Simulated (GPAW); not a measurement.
# Screening of a field by alpha-In2Te3 ferroelectric layer monolayer, part 2 of 2

Wanted: the out-of-plane polarisability of alpha-In2Te3 ferroelectric layer monolayer.

GPAW 26.7.0; GPAW, PAW setups; layer in a repeated cell with vacuum, relaxation of atoms and in-plane cell (the session's first sound run).

So far. Step 5 (In a field): The dipole is now -0.167 e Å, against -0.079 in the run without a field. Step 8 (Field on): The dipole is now 0.0101 e Å, against -0.079 in the run without a field.

**9. In a field**

Level of this step: GPAW, PAW setups; slab in vacuum (GPAW).

Contents of run.py:

```python
import json
import numpy as np
from ase import Atoms
from gpaw import GPAW, PW
from gpaw.external import ConstantElectricField

slab = Atoms(
    ['Te', 'In', 'Te', 'In', 'Te'],
    positions=[
        [0.00000, -0.00000, 7.00000],
        [-0.00000, 2.53417, 8.36187],
        [-0.00000, 2.53417, 11.11619],
        [2.19466, 1.26708, 12.91231],
        [-0.00000, -0.00000, 14.37796]],
    cell=[[4.38931, 0.0, 0.0], [-2.19466, 3.80125, 0.0], [0.0, 0.0, 21.378]],
    pbc=[True, True, False])

slab.calc = GPAW(mode=PW(400), xc='PBE', kpts={'size': (9, 9, 1), 'gamma': True},
                 occupations={'name': 'fermi-dirac', 'width': 0.05}, nbands='160%',
                 convergence={'density': 1e-05}, maxiter=200,
                 poissonsolver={'dipolelayer': 'xy'},
                 external=ConstantElectricField(0.2, [0, 0, 1]),
                 symmetry={'tolerance': 1e-3}, txt='slab.txt')
result = {}
energy = slab.get_potential_energy()
fermi = slab.calc.get_fermi_level()
v = slab.calc.get_electrostatic_potential().mean((0, 1)) - fermi
n = slab.calc.get_pseudo_density().mean((0, 1))
L = slab.cell[2, 2]
z = np.arange(len(v)) * L / len(v)
low, high = slab.positions[:, 2].min(), slab.positions[:, 2].max()
below, above = np.interp([low - 4.8, high + 4.8], z, v)
slopes = [np.interp(x, z, np.gradient(v, z)) for x in (low - 4.8, high + 4.8)]
eps = np.array([[slab.calc.get_eigenvalues(k, s) for k in range(len(slab.calc.get_ibz_k_points()))]
                for s in range(slab.calc.get_number_of_spins())]) - fermi
top, bottom = eps[eps < 0].max(), eps[eps > 0].min()
dipole = slab.get_dipole_moment()[2]
print(f'energy {energy:.4f} eV, Fermi level {fermi:.4f} eV, dipole {dipole:.5f} e A')
print(f'potential 4.8 A off the faces, from the Fermi level: lower {below:.4f} eV, upper {above:.4f} eV')
print(f'slope of the potential there: lower {slopes[0]:.5f}, upper {slopes[1]:.5f} eV/A')
print(f'nearest levels on the mesh: {top:.4f} and {bottom:.4f} eV')
print('magnetic moment', round(slab.get_magnetic_moment(), 3))
result.update(energy=energy, fermi=fermi, dipole=dipole, below=below, above=above, slopes=slopes, edges=[top, bottom],
              z=z.tolist(), v=v.tolist(), n=n.tolist(), positions=slab.positions.tolist(),
              forces=slab.get_forces(apply_constraint=False).tolist(), moments=slab.get_magnetic_moments().tolist())
json.dump(result, open('result.json', 'w'))
```

Launch:

```bash
OMP_NUM_THREADS=1 OPENBLAS_NUM_THREADS=1 python run.py
```

Output:

```text
energy -16.2257 eV, Fermi level -0.1060 eV, dipole 0.09859 e A
potential 4.8 A off the faces, from the Fermi level: lower 5.2713 eV, upper 4.2019 eV
slope of the potential there: lower -0.00026, upper 0.00010 eV/A
nearest levels on the mesh: -0.3603 and 0.2339 eV
magnetic moment 0.0
```

Wall time 2.9 min (1 thread of Intel Xeon Platinum 8488C (Sapphire Rapids), shared host); peak memory 0.44 GiB.

Electrostatic potential energy of an electron (without an applied field's), less the Fermi level, planar mean against z:

| z (Å) | electrostatic potential energy of an electron (without an applied field's), less the Fermi level, planar mean (eV) |
| --- | --- |
| 0.0 | 4.74 |
| 0.5 | 5.27 |
| 1.0 | 5.27 |
| 1.5 | 5.27 |
| 2.0 | 5.27 |
| 2.5 | 5.27 |
| 3.0 | 5.27 |
| 3.5 | 5.27 |
| 4.0 | 5.26 |
| 4.5 | 5.22 |
| 5.0 | 5.08 |
| 5.5 | 4.53 |
| 6.0 | 2.45 |
| 6.5 | -4.28 |
| 7.0 | -12.4 |
| 7.5 | -7.52 |
| 8.0 | -7.92 |
| 8.5 | -9.45 |
| 9.0 | -1.70 |
| 9.5 | 2.30 |
| 10.0 | 2.39 |
| 10.5 | -2.21 |
| 11.0 | -11.0 |
| 11.5 | -7.20 |
| 12.0 | -1.98 |
| 12.5 | -5.93 |
| 13.0 | -10.3 |
| 13.5 | -5.55 |
| 14.0 | -8.96 |
| 14.5 | -12.0 |
| 15.0 | -2.75 |
| 15.5 | 2.32 |
| 16.0 | 3.73 |
| 16.5 | 4.09 |
| 17.0 | 4.18 |
| 17.5 | 4.20 |
| 18.0 | 4.20 |
| 18.5 | 4.20 |
| 19.0 | 4.20 |
| 19.5 | 4.20 |
| 20.0 | 4.20 |
| 20.5 | 4.20 |
| 21.0 | 4.24 |

The dipole is now 0.0986 e Å, against -0.079 in the run without a field.

**10. Field on**

run.py: that of step 9 with these lines changed.

```diff
@@ -21,3 +21,3 @@
                  poissonsolver={'dipolelayer': 'xy'},
-                 external=ConstantElectricField(0.2, [0, 0, 1]),
+                 external=ConstantElectricField(0.3, [0, 0, 1]),
                  symmetry={'tolerance': 1e-3}, txt='slab.txt')
```

Output:

```text
energy -16.2400 eV, Fermi level -0.1097 eV, dipole 0.18720 e A
potential 4.8 A off the faces, from the Fermi level: lower 5.7570 eV, upper 3.7268 eV
slope of the potential there: lower -0.00034, upper 0.00008 eV/A
nearest levels on the mesh: -0.3483 and 0.2212 eV
magnetic moment 0.0
```

Wall time 3 min (1 thread); peak memory 0.44 GiB.

The dipole is now 0.187 e Å, against -0.079 in the run without a field.

**11. The series**

The members are put on one axis.

This step: induced dipole against applied field (GPAW 26.7.0).

Dipole along the normal against field:

| field (V/Å) | dipole along the normal (e·Å) |
| --- | --- |
| -0.200 | -0.255 |
| -0.100 | -0.167 |
| -0.050 | -0.123 |
| 0.000 | -0.0792 |
| 0.050 | -0.0341 |
| 0.100 | 0.0101 |
| 0.200 | 0.0986 |
| 0.300 | 0.187 |

**12. A changed run**

One more run, with changed settings.

This step: GPAW, PAW setups; slab in vacuum (GPAW 26.7.0).

run.py: that of step 10 with these lines changed.

```diff
@@ -4,3 +4,2 @@
 from gpaw import GPAW, PW
-from gpaw.external import ConstantElectricField
 
@@ -18,6 +17,5 @@
 slab.calc = GPAW(mode=PW(400), xc='PBE', kpts={'size': (9, 9, 1), 'gamma': True},
-                 occupations={'name': 'fermi-dirac', 'width': 0.05}, nbands='160%',
-                 convergence={'density': 1e-05}, maxiter=200,
+                 occupations={'name': 'fermi-dirac', 'width': 1.0}, nbands='160%',
+                 convergence={'density': 1e-05}, maxiter=100,
                  poissonsolver={'dipolelayer': 'xy'},
-                 external=ConstantElectricField(0.3, [0, 0, 1]),
                  symmetry={'tolerance': 1e-3}, txt='slab.txt')
```

Output:

```text
energy -15.5004 eV, Fermi level -0.1124 eV, dipole -0.01180 e A
potential 4.8 A off the faces, from the Fermi level: lower 4.9160 eV, upper 5.0377 eV
slope of the potential there: lower -0.04534, upper 0.04105 eV/A
nearest levels on the mesh: -0.8827 and 0.1348 eV
magnetic moment 0.0
```

The job ended after 97 s (1 thread; peak memory 0.26 GiB).

The run finished. A setting was moved off its sound value on purpose, so it serves as a test and not as the result.

The fault put into the input: a smearing of electronvolts (width = 1.0).

The two runs compared:

| quantity | this run | sound run | difference |
| --- | --- | --- | --- |
| dipole along the normal (e·Å) | -0.011803 | -0.079231 | 0.0674 |

The two runs differ clearly in the dipole along the normal: -0.0118 e·Å against -0.0792 e·Å.

**13. What came out**

* work function, upper and lower face (Fermi level placed in the gap by the smearing): 5.158 and 4.308 eV
* ionisation energy from the upper face (highest filled level on the mesh): 5.54 eV
* electron affinity from the upper face (lowest empty Kohn-Sham level on the mesh): 4.90 eV
* dipole along the normal: -0.0792 e Å
* induced dipole per field: 0.884 e Å per V/Å
* out-of-plane polarisability per area, α/(ε0 A): 9.59 Å

**Reading.** The field induces 0.884 e Å per V/Å, a polarisable thickness α/(ε0 A) of 9.59 Å beside 7.38 Å between the outermost nuclei. A perfect conductor would give the distance between its two image planes; a dielectric of thickness t gives t(1 - 1/ε). The two faces differ by 0.85 eV, the step that the slab's dipole makes (e p/(ε0 A) gives 0.86 eV), so the dipole layer is needed. The levels nearest the Fermi level on the mesh lie 0.642 eV apart, so the slab is gapped there: the smearing puts the Fermi level inside the gap, and from either face the ionisation energy is the work function plus 0.38 eV. Both are Kohn-Sham levels on the mesh, and semilocal gaps are too small, so the affinity tends to come out too large and the ionisation energy too small. The induced dipole is linear in the field over this range. With elements this heavy, spin-orbit coupling can move band edges by tenths of an eV. The relaxation of atoms and cell ran in a fully periodic cell without the dipole layer, so the atoms of this polar layer felt a small spurious field. The layer's cell and atoms come from the relaxation; spin-orbit coupling and temperature are left out.

[Logs are printed without paths, hosts, clocks, repeated set-up lines and the standing remarks that a program may print on its own settings, such as how far it seeks lower states.]

[Hosts, paths, dates, database ids (printed as entryN), source tags and the programs' standing remarks are cut or masked in the printed files.]
